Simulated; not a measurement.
**Sr on Pd(100): change of the work function**

How does Sr on the top site change the work function of Pd(100) as the layer fills?

Calculated with an electronic-structure code; plane-wave DFT, PBE, built-in PAW.

**1. Starting point**

The cell holds 4 atoms: 4 Pd. Cell: a = 2.751 Å, b = 2.751 Å, c = 23.835 Å, α = 90.0°, β = 90.0°, γ = 90.0°. Vacuum lies along c.

**2. The clean slab**

The bare slab comes first, as the zero from which every change is counted. The two lowest layers are held at bulk places and the upper ones relax. The dipole correction removes the false field that a one-sided slab makes across the periodic vacuum, so each face gets a flat vacuum level of its own.

Input file input.yaml:

```yaml
crystal:
  lattice:
    - [2.7506453788, 0.0, 0.0]
    - [0.0, 2.7506453788, 0.0]
    - [0.0, 0.0, 23.835]
  atoms:
    - { symbol: Pd, position: [0.5, 0.5, 0.3775959723] }
    - { symbol: Pd, position: [0.0, 0.0, 0.4591986574] }
    - { symbol: Pd, position: [0.5, 0.5, 0.5408013426] }
    - { symbol: Pd, position: [0.0, 0.0, 0.6224040277] }
kpoints:
  mp_grid: { grid: [11, 11, 1] }
hamiltonian:
  xc: pbe
scf:
  occupations: { method: fermi_dirac, width: 0.1 }
  convergence: { dr2_threshold: 1.0e-08 }
efield:
  axis: 3
  dipole_correction: true
  ramp_position: 0.97
  ramp_width: 0.06
relax:
  f_tol: 0.02
  max_steps: 60
  constraints: [{ sites: [0, 1] }]
output:
  write_potential: true
  write_density: true
  volumetric_format: npy
```

Launch:

```bash
dft run input.yaml --threads 4 --pin off --max-ram 12288MiB --backend cpu --events-out ev --progress --plain --runs-dir out
```

Numbers of over 12 decimals in the logs are rounded to 6 here.

What it wrote:

```text
Engine: dft, x86_64-unknown-linux-gnu
Pseudopotentials: kind: paw
Pseudopotential: Pd, paw, valence charge 18, recommended cutoff 420 eV (normal), Pd.paw
Functional definition: PBE
  parameter kappa = 0.804
  parameter beta = 0.066725
  exchange = pbe_x(kappa = kappa, mu = beta*pi^2/3)
  correlation = pbe_c(beta = beta)
Crystal: 4 atoms, lattice volume = 180.337 Å³
Basis set: ecut = 420 eV, 3579 PW (Γ), exchange–correlation on 40×40×320 points (8 copies of the dense FFT grid, shifted against one another)
Bands: 44, of which v1, the nominal top of the filled ones, is band 36 counted from 1 (35 counted from 0)
Symmetry: 8 space group operations
k-points: 21 of 121
Non-local potential: Pd, projectors of the file, l = 0: 2, l = 1: 2, l = 2: 2, l = 3: 1
PAW form: soft (Blöchl's): semilocal exchange-correlation on the pseudo side does not see the compensation charge
PAW one-centre angular grid: Pd, 590 points (default); XC on 64 Gauss nodes
Initial density: superposition of atomic densities (neutral atoms: chi_scale 0, normalization atom), corrected by the library's trained network
Initial wavefunctions: pseudopotential atomic-orbital guess
Functional: x = pbe(κ = 0.804, μ = 0.219515), c = pbe(β = 0.066725)
SCF iter   1: F=—  HF=-27890.100199 eV  |F-HF|=—  |Δ(HF+E_count)|=         —  Δρ=8.21e-3  dr2=7.83e-1  ethr=1.77e-3  p=0.000 e·Å  D=2.38e-13 V/Å  ΔV_dip=-0.00 eV  dr2_dipole=9.42e-8  V_vac-E_F(+/−)=4.79/4.79 eV  ⟨swp⟩=8.6  Hψ=4200  notcnv=0  defer=8
efield: sawtooth ramp at fractional position 0.9700 (set: `efield.ramp_position`, or a place that a band, a saddle search or an elastic batch's reference lends), width 0.0600; the density the first Hamiltonian is built on has a dipole p = 0.000 e·Å; the dipole correction subtracts the counter field D = 2.38e-13 V/Å, which shifts the + side's vacuum level by -0.00 eV against the − side's; the planar-averaged density in the ramp window peaks in size at 7.1e-6 e/Å³
preconditioner: auto → LDOS  [metal: Δε(μ)=0.013 eV  Ē_g=7.035 eV  σ=0.100 eV  W_gap=0.03  n_scr=28 (ndim 8)  ℏωp=17.5 eV  f_vac=0.617  D(μ)=8.06/eV (n_scr^D=72)  β→1.0]
SCF iter   2: F=—  HF=-27890.084057 eV  |F-HF|=—  |Δ(HF+E_count)|=   1.61e-2  Δρ=7.04e-3  dr2=1.29e-1  ethr=1.09e-3  p=0.000 e·Å  D=1.61e-5 V/Å  ΔV_dip=-0.00 eV  dr2_dipole=1.70e-7  V_vac-E_F(+/−)=5.14/5.14 eV  ⟨swp⟩=2.7  Hψ=1230  notcnv=0  defer=26
SCF iter   3: F=—  HF=-27890.071520 eV  |F-HF|=—  |Δ(HF+E_count)|=   1.25e-2  Δρ=2.89e-3  dr2=7.72e-2  ethr=1.80e-4  p=0.000 e·Å  D=3.33e-6 V/Å  ΔV_dip=-0.00 eV  dr2_dipole=1.22e-8  V_vac-E_F(+/−)=5.03/5.03 eV  ⟨swp⟩=2.2  Hψ=1422  notcnv=0  defer=26
SCF iter   4: F=—  HF=-27890.069100 eV  |F-HF|=—  |Δ(HF+E_count)|=   2.42e-3  Δρ=7.04e-4  dr2=1.47e-3  ethr=1.07e-4  p=0.000 e·Å  D=1.05e-6 V/Å  ΔV_dip=-0.00 eV  dr2_dipole=3.63e-9  V_vac-E_F(+/−)=5.09/5.09 eV  ⟨swp⟩=1.7  Hψ=928  notcnv=0  defer=26
SCF iter   5: F=—  HF=-27890.069461 eV  |F-HF|=—  |Δ(HF+E_count)|=   3.61e-4  Δρ=2.45e-4  dr2=9.01e-5  ethr=2.05e-6  p=0.000 e·Å  D=2.99e-6 V/Å  ΔV_dip=-0.00 eV  dr2_dipole=3.05e-9  V_vac-E_F(+/−)=5.10/5.10 eV  ⟨swp⟩=2.0  Hψ=1383  notcnv=0  defer=26
SCF iter   6: F=—  HF=-27890.069655 eV  |F-HF|=—  |Δ(HF+E_count)|=   1.94e-4  Δρ=4.93e-5  dr2=6.36e-6  ethr=1.25e-7  p=0.000 e·Å  D=2.67e-7 V/Å  ΔV_dip=-0.00 eV  dr2_dipole=1.07e-10  V_vac-E_F(+/−)=5.09/5.09 eV  ⟨swp⟩=2.0  Hψ=1394  notcnv=0  defer=26
SCF iter   7: F=—  HF=-27890.069653 eV  |F-HF|=—  |Δ(HF+E_count)|=   2.35e-6  Δρ=2.18e-5  dr2=1.13e-6  ethr=8.83e-9  p=0.000 e·Å  D=2.15e-7 V/Å  ΔV_dip=-0.00 eV  dr2_dipole=4.79e-12  V_vac-E_F(+/−)=5.09/5.09 eV  ⟨swp⟩=2.8  Hψ=1609  notcnv=0  defer=26
SCF iter   8: F=—  HF=-27890.069653 eV  |F-HF|=—  |Δ(HF+E_count)|=   2.72e-7  Δρ=7.13e-6  dr2=1.40e-7  ethr=1.57e-9  p=0.000 e·Å  D=7.92e-8 V/Å  ΔV_dip=-0.00 eV  dr2_dipole=4.60e-13  V_vac-E_F(+/−)=5.09/5.09 eV  ⟨swp⟩=2.5  Hψ=1586  notcnv=0  defer=26
SCF iter   9: F=—  HF=-27890.069653 eV  |F-HF|=—  |Δ(HF+E_count)|=   1.32e-7  Δρ=2.66e-6  dr2=1.07e-8  ethr=1.94e-10  p=-0.000 e·Å  D=-2.42e-8 V/Å  ΔV_dip=0.00 eV  dr2_dipole=1.68e-13  V_vac-E_F(+/−)=5.09/5.09 eV  ⟨swp⟩=2.1  Hψ=1357  notcnv=0  defer=26
SCF iter  10: F=-27890.069653 eV  HF=-27890.069653 eV  |F-HF|=1.04e-8  |Δ(HF+E_count)|=   7.48e-8  Δρ=6.03e-7  dr2=5.83e-10  ethr=1.39e-11  p=-0.000 e·Å  D=-1.82e-9 V/Å  ΔV_dip=0.00 eV  dr2_dipole=2.53e-14  V_vac-E_F(+/−)=5.09/5.09 eV  ⟨swp⟩=9.1  Hψ=6019  notcnv=0
SCF 1 converged in 10 iterations: F = -27890.069653 eV  dr2 = 5.83e-10
  greatest PAW one-centre occupation: 0.999 electrons in one spin orbital (limit 2), on the Pd atom at site 3 (counted from 0), in its partial waves of l = 0
relax step   1: F+E_penalty+E_count = -27890.06965335 eV  Δ(F+E_penalty+E_count) = +0.000e0 eV  max|allowed force component| = 2.005e-1 eV/Å  Δτ_max = 0.0000 Å  (10 SCF iters, accepted)
Initial density: handed on by an earlier stage of this run
Initial wavefunctions: those handed on with the density
iter 1 solved again at ethr=1.93e-4 eV; its pass at ethr=3.10e-3 eV (dr2=1.39e-1 eV) is discarded
SCF iter   1: F=—  HF=-27890.110763 eV  |F-HF|=—  |Δ(HF+E_count)|=         —  Δρ=8.18e-3  dr2=1.58e-1  ethr=1.93e-4  p=-0.000 e·Å  D=-2.78e-7 V/Å  ΔV_dip=0.00 eV  dr2_dipole=7.53e-3  V_vac-E_F(+/−)=5.12/5.12 eV  ⟨swp⟩=2.0  Hψ=3630  notcnv=0  defer=25
efield: sawtooth ramp at fractional position 0.9700 (set: `efield.ramp_position`, or a place that a band, a saddle search or an elastic batch's reference lends), width 0.0600; the density the first Hamiltonian is built on has a dipole p = -0.000 e·Å; the dipole correction subtracts the counter field D = -2.78e-7 V/Å, which shifts the + side's vacuum level by +0.00 eV against the − side's; the planar-averaged density in the ramp window peaks in size at 2.3e-6 e/Å³
eigensolver tolerance schedule calibrated: the retry pair's looser diagonalisation under-reported the residual by θ = 0.12 (0.10/decade); ethr = c·dr2/N_el runs at the constant in force after the calibration composes with the one it found (an armed cap, an earlier calibration), c = 9.5e-2
preconditioner: auto → LDOS  [metal: Δε(μ)=0.018 eV  Ē_g=7.176 eV  σ=0.100 eV  W_gap=0.05  n_scr=28 (ndim 8)  ℏωp=17.5 eV  f_vac=0.612  D(μ)=8.11/eV (n_scr^D=72)  β→1.0]
SCF iter   2: F=—  HF=-27890.114996 eV  |F-HF|=—  |Δ(HF+E_count)|=   4.23e-3  Δρ=6.17e-3  dr2=1.85e-1  ethr=1.93e-4  p=0.010 e·Å  D=9.68e-3 V/Å  ΔV_dip=-0.23 eV  dr2_dipole=2.68e-2  V_vac-E_F(+/−)=4.87/5.10 eV  ⟨swp⟩=2.6  Hψ=1712  notcnv=0  defer=25
[...]
SCF iter   8: F=—  HF=-27890.081329 eV  |F-HF|=—  |Δ(HF+E_count)|=   6.22e-6  Δρ=2.36e-5  dr2=3.51e-6  ethr=2.11e-8  p=-0.000 e·Å  D=-1.80e-4 V/Å  ΔV_dip=0.00 eV  dr2_dipole=6.83e-8  V_vac-E_F(+/−)=5.11/5.10 eV  ⟨swp⟩=1.6  Hψ=960  notcnv=0  defer=26
SCF iter   9: F=—  HF=-27890.081327 eV  |F-HF|=—  |Δ(HF+E_count)|=   2.00e-6  Δρ=7.43e-6  dr2=2.67e-7  ethr=4.66e-9  p=-0.000 e·Å  D=-1.86e-4 V/Å  ΔV_dip=0.00 eV  dr2_dipole=7.99e-9  V_vac-E_F(+/−)=5.11/5.10 eV  ⟨swp⟩=1.7  Hψ=1059  notcnv=0  defer=26
SCF iter  10: F=—  HF=-27890.081328 eV  |F-HF|=—  |Δ(HF+E_count)|=   2.53e-7  Δρ=2.38e-6  dr2=3.83e-8  ethr=3.54e-10  p=-0.000 e·Å  D=-1.85e-4 V/Å  ΔV_dip=0.00 eV  dr2_dipole=1.97e-9  V_vac-E_F(+/−)=5.11/5.10 eV  ⟨swp⟩=1.9  Hψ=1214  notcnv=0  defer=26
SCF iter  11: F=-27890.081328 eV  HF=-27890.081328 eV  |F-HF|=3.14e-9  |Δ(HF+E_count)|=   2.79e-8  Δρ=1.00e-6  dr2=3.93e-9  ethr=1.33e-11  p=-0.000 e·Å  D=-1.84e-4 V/Å  ΔV_dip=0.00 eV  dr2_dipole=1.61e-11  V_vac-E_F(+/−)=5.11/5.10 eV  ⟨swp⟩=9.3  Hψ=6072  notcnv=0
SCF 2 converged in 11 iterations: F = -27890.081328 eV  dr2 = 3.93e-9
  greatest PAW one-centre occupation: 0.999 electrons in one spin orbital (limit 2), on the Pd atom at site 0 (counted from 0), in its partial waves of l = 0
relax step   2: F+E_penalty+E_count = -27890.08132775 eV  Δ(F+E_penalty+E_count) = -1.167e-2 eV  max|allowed force component| = 6.613e-2 eV/Å  Δτ_max = 0.1300 Å  (11 SCF iters, accepted)
SCF iter   1: F=—  HF=-27890.084828 eV  |F-HF|=—  |Δ(HF+E_count)|=         —  Δρ=2.33e-3  dr2=2.70e-2  ethr=1.35e-4  p=-0.000 e·Å  D=-1.84e-4 V/Å  ΔV_dip=0.00 eV  dr2_dipole=5.22e-3  V_vac-E_F(+/−)=5.10/5.09 eV  ⟨swp⟩=3.2  Hψ=1970  notcnv=0  defer=26
efield: sawtooth ramp at fractional position 0.9700 (set: `efield.ramp_position`, or a place that a band, a saddle search or an elastic batch's reference lends), width 0.0600; the density the first Hamiltonian is built on has a dipole p = -0.000 e·Å; the dipole correction subtracts the counter field D = -1.84e-4 V/Å, which shifts the + side's vacuum level by +0.00 eV against the − side's; the planar-averaged density in the ramp window peaks in size at 9.5e-7 e/Å³
preconditioner: auto → LDOS  [metal: Δε(μ)=0.006 eV  Ē_g=7.143 eV  σ=0.100 eV  W_gap=0.01  n_scr=28 (ndim 8)  ℏωp=17.5 eV  f_vac=0.612  D(μ)=8.11/eV (n_scr^D=72)  β→1.0]
SCF iter   2: F=—  HF=-27890.084498 eV  |F-HF|=—  |Δ(HF+E_count)|=   3.30e-4  Δρ=1.57e-3  dr2=1.23e-2  ethr=3.75e-5  p=-0.002 e·Å  D=-2.28e-3 V/Å  ΔV_dip=0.05 eV  dr2_dipole=1.91e-3  V_vac-E_F(+/−)=5.16/5.10 eV  ⟨swp⟩=2.0  Hψ=1605  notcnv=0  defer=26
SCF iter   3: F=—  HF=-27890.082605 eV  |F-HF|=—  |Δ(HF+E_count)|=   1.89e-3  Δρ=5.35e-4  dr2=1.42e-3  ethr=1.71e-5  p=0.000 e·Å  D=1.73e-4 V/Å  ΔV_dip=-0.00 eV  dr2_dipole=1.44e-4  V_vac-E_F(+/−)=5.10/5.10 eV  ⟨swp⟩=2.0  Hψ=1401  notcnv=0  defer=26
SCF iter   4: F=—  HF=-27890.082453 eV  |F-HF|=—  |Δ(HF+E_count)|=   1.52e-4  Δρ=1.64e-4  dr2=7.29e-5  ethr=1.97e-6  p=-0.000 e·Å  D=-4.63e-5 V/Å  ΔV_dip=0.00 eV  dr2_dipole=8.33e-6  V_vac-E_F(+/−)=5.10/5.10 eV  ⟨swp⟩=2.0  Hψ=1289  notcnv=0  defer=26
SCF iter   5: F=—  HF=-27890.082501 eV  |F-HF|=—  |Δ(HF+E_count)|=   4.84e-5  Δρ=3.43e-5  dr2=8.77e-6  ethr=1.01e-7  p=-0.000 e·Å  D=-1.04e-4 V/Å  ΔV_dip=0.00 eV  dr2_dipole=2.83e-6  V_vac-E_F(+/−)=5.10/5.10 eV  ⟨swp⟩=2.6  Hψ=1489  notcnv=0  defer=26
SCF iter   6: F=—  HF=-27890.082511 eV  |F-HF|=—  |Δ(HF+E_count)|=   9.53e-6  Δρ=1.63e-5  dr2=6.88e-7  ethr=1.22e-8  p=-0.000 e·Å  D=-1.01e-4 V/Å  ΔV_dip=0.00 eV  dr2_dipole=5.17e-8  V_vac-E_F(+/−)=5.10/5.10 eV  ⟨swp⟩=1.5  Hψ=1016  notcnv=0  defer=26
SCF iter   7: F=—  HF=-27890.082511 eV  |F-HF|=—  |Δ(HF+E_count)|=   5.42e-7  Δρ=8.26e-6  dr2=2.48e-7  ethr=9.55e-10  p=-0.000 e·Å  D=-1.19e-4 V/Å  ΔV_dip=0.00 eV  dr2_dipole=1.58e-9  V_vac-E_F(+/−)=5.10/5.10 eV  ⟨swp⟩=1.7  Hψ=1075  notcnv=0  defer=26
SCF iter   8: F=—  HF=-27890.082511 eV  |F-HF|=—  |Δ(HF+E_count)|=   1.22e-8  Δρ=3.59e-6  dr2=7.74e-8  ethr=3.44e-10  p=-0.000 e·Å  D=-1.33e-4 V/Å  ΔV_dip=0.00 eV  dr2_dipole=4.89e-10  V_vac-E_F(+/−)=5.10/5.10 eV  ⟨swp⟩=1.1  Hψ=904  notcnv=0  defer=26
SCF iter   9: F=-27890.082511 eV  HF=-27890.082511 eV  |F-HF|=1.41e-8  |Δ(HF+E_count)|=   2.13e-8  Δρ=1.76e-6  dr2=8.31e-9  ethr=1.39e-11  p=-0.000 e·Å  D=-1.33e-4 V/Å  ΔV_dip=0.00 eV  dr2_dipole=1.28e-11  V_vac-E_F(+/−)=5.10/5.10 eV  ⟨swp⟩=8.2  Hψ=6321  notcnv=0
SCF 3 converged in 9 iterations: F = -27890.082511 eV  dr2 = 8.31e-9
relax step   3: F+E_penalty+E_count = -27890.08251139 eV  Δ(F+E_penalty+E_count) = -1.184e-3 eV  max|allowed force component| = 2.316e-3 eV/Å  Δτ_max = 0.0327 Å  (9 SCF iters, accepted)
NSCF: frozen V_eff on 21 k-points
the band table was solved once a step of the walk had ended and its energy, with any forces and stress, was formed, with the checks that follow a solve (5161 applications of the Hamiltonian). They found nothing against the state; the energy, forces and stress were not computed again (output.eigenvalues in the input reference)
WARN: The input density's exchange-correlation potential varies sharply where the density is thin. Do not read a vacuum level from v_tot or v_xc, or from such a field of the output density. On a cell that repeats whose density bears no net charge and no dipole along the vacuum's axis use v_es (v_loc + v_h of the components); under efield.dipole_correction with no amplitude use v_es + v_field, which holds any external [...]
SCF converged after 9 iterations
Free energy (F): -27890.082511 eV
Harris-Foulkes:  -27890.082511 eV  (|F-HF|=1.41e-8)
Internal energy: -27889.825125 eV  (E = F + TS)
E sigma→0 (E₀):  -27889.953818 eV
Entropy (-TS):   -0.257386 eV (-64.347 meV/atom)
Fermi energy:    3.056890 eV
Dipole field:    D = -0.000128 V/Å  (p = -0.000128 e·Å, saw-weighted, corrected)
Work function:   Φ+ = 5.1043 eV   Φ− = 5.1013 eV
Levels:          The Fermi level and band energies are counted from a zero that moves with the ramp; work functions are not
--- Per-component energies (eV) ---
  E_band       = -1731.108550
  E_kinetic    = 2053.375065
  E_local      = -119246.367252  (includes V_loc(G=0)·N_el)
  E_nonlocal   = 870.754070
  E_hartree    = 58376.764925
  E_xc         = -671.926310
  E_vxc        = -842.552198  (∫ρ·V_xc dr)
  E_paw        = -15002.313894  (= ΣΔE_a)
  E_vpaw       = -1319.837400  (= ΣTr[D̂ρ^β])
  E_aug_tail   = 0.000880  (compensation charges beyond the density's cutoff)
  E_efield     = 0.000000  (sawtooth field / dipole correction)
  E_vefield    = 0.000363  (∫n·V_field dr)
  E_ewald      = 45729.887390
  E_smearing   = -0.257386  (= −TS)
  E_closure    = -0.000000  (closes the sum)
  Σ components = -27890.082511   (vs F -27890.082511, Δ=0.00e0)
--- Forces (eV/Å), atoms counted from 1 ---
  atom   1  Pd     0.00000000     0.00000000    -0.18792885
  atom   2  Pd     0.00000000     0.00000000     0.18365840
  atom   3  Pd    -0.00000000     0.00000000     0.00231610
  atom   4  Pd    -0.00000000     0.00000000     0.00198819
  max |Σ_I F_I| component: 3.38e-5 eV/Å
--- Band table (eV; the first three rows and the last of 21) ---
  k-point 0: bands = [... 32 lower, 2.4691, 2.5271, 2.5271, 2.9198, 3.0495, 3.1533, 3.1533, 4.1603, ... 4 higher]
  k-point 1: bands = [... 32 lower, 2.2537, 2.2677, 2.7047, 2.7875, 2.9094, 2.9680, 3.1910, 4.5967, ... 4 higher]
  k-point 2: bands = [... 32 lower, 1.9790, 2.1076, 2.5826, 2.6164, 2.9631, 3.1693, 3.2981, 5.4608, ... 4 higher]
  k-point 20: bands = [... 32 lower, 3.2075, 3.2851, 3.5512, 3.6043, 7.0416, 7.8978, 9.1471, 10.0848, ... 4 higher]
--- Relaxed structure (3 steps of the walk, 3 accepted, 0 SCFs on fresh bases) ---
  F+E_penalty+E_count = -27890.08251139 eV   max|allowed force component| = 2.316e-3 eV/Å
  atoms:
    - { symbol: Pd, position: [0.5, 0.5, 0.377596] }
    - { symbol: Pd, position: [0.0, 0.0, 0.459199] }
    - { symbol: Pd, position: [0.5, 0.5, 0.543317] }
    - { symbol: Pd, position: [0, 0.0, 0.626484] }
```

Elapsed: 12 s, on 4 threads of Intel Xeon Platinum 8375C at 2.90GHz (Ice Lake), shared host; peak memory 0.59 GiB; 43 s of CPU time.

Relaxation path:

```
step  energy less that of the first step (eV)  largest force component (eV/Å)
   1                                   0.0000                          0.2005
   2                                  -0.0117                          0.0661
   3                                  -0.0129                          0.0023
```

The run keeps the 8 symmetry operations that it works with, so distortions that break them were not tested.

The atoms that moved most (Å):

```
atom     dx     dy     dz  length
 Pd4  0.000  0.000  0.097   0.097
 Pd3  0.000  0.000  0.060   0.060
```

Numbers from this step:

```yaml
energy_at_zero_smearing: -27889.9538 eV
work_function_upper_face: 5.104 eV
dipole_along_the_normal: -1.28e-4 e·Å
```

Running mean over 1.945 Å of the planar mean; the ramp of the sawtooth is left out. Electron's electrostatic potential energy less the Fermi level against z:

```
z (Å)  electron's electrostatic potential energy less the Fermi level (eV)
  3.0                                                                 5.10
  3.5                                                                 5.10
  4.0                                                                 5.10
  4.5                                                                 5.10
  5.0                                                                 5.10
  5.5                                                                 5.09
  6.0                                                                 5.06
  6.5                                                                 4.95
  7.0                                                                 4.54
  7.5                                                                 2.71
  8.0                                                                -1.67
  8.5                                                                -6.20
  9.0                                                                -8.07
  9.5                                                                -8.40
 10.0                                                                -8.46
 10.5                                                                -8.51
 11.0                                                                -8.49
 11.5                                                                -8.20
 12.0                                                                -8.02
 12.5                                                                -8.25
 13.0                                                                -8.43
 13.5                                                                -8.22
 14.0                                                                -8.05
 14.5                                                                -8.14
 15.0                                                                -7.89
 15.5                                                                -5.70
 16.0                                                               -0.965
 16.5                                                                 3.12
 17.0                                                                 4.64
 17.5                                                                 4.98
 18.0                                                                 5.07
 18.5                                                                 5.10
 19.0                                                                 5.10
 19.5                                                                 5.10
 20.0                                                                 5.10
 20.5                                                                 5.10
```

The relaxation took 3 steps and lowered the energy by 0.013 eV; the largest force on the free atoms ends at 0.0023 eV/Å.

The work function of the upper face is 5.10 eV.

(Part 1 of 5 ends here.)

[Logs are printed without paths, hosts, clocks, repeated set-up lines and the standing remarks that a program may print on its own settings, such as how far it seeks lower states.]

[Hosts, paths, dates, database ids (printed as entryN), source tags and the programs' standing remarks are cut or masked in the printed files.]

[Maps of the electrostatic potential energy from the program leave out the sawtooth potential of an applied field or a dipole correction, so their vacuum need not be flat; planar profiles and work functions include it.]
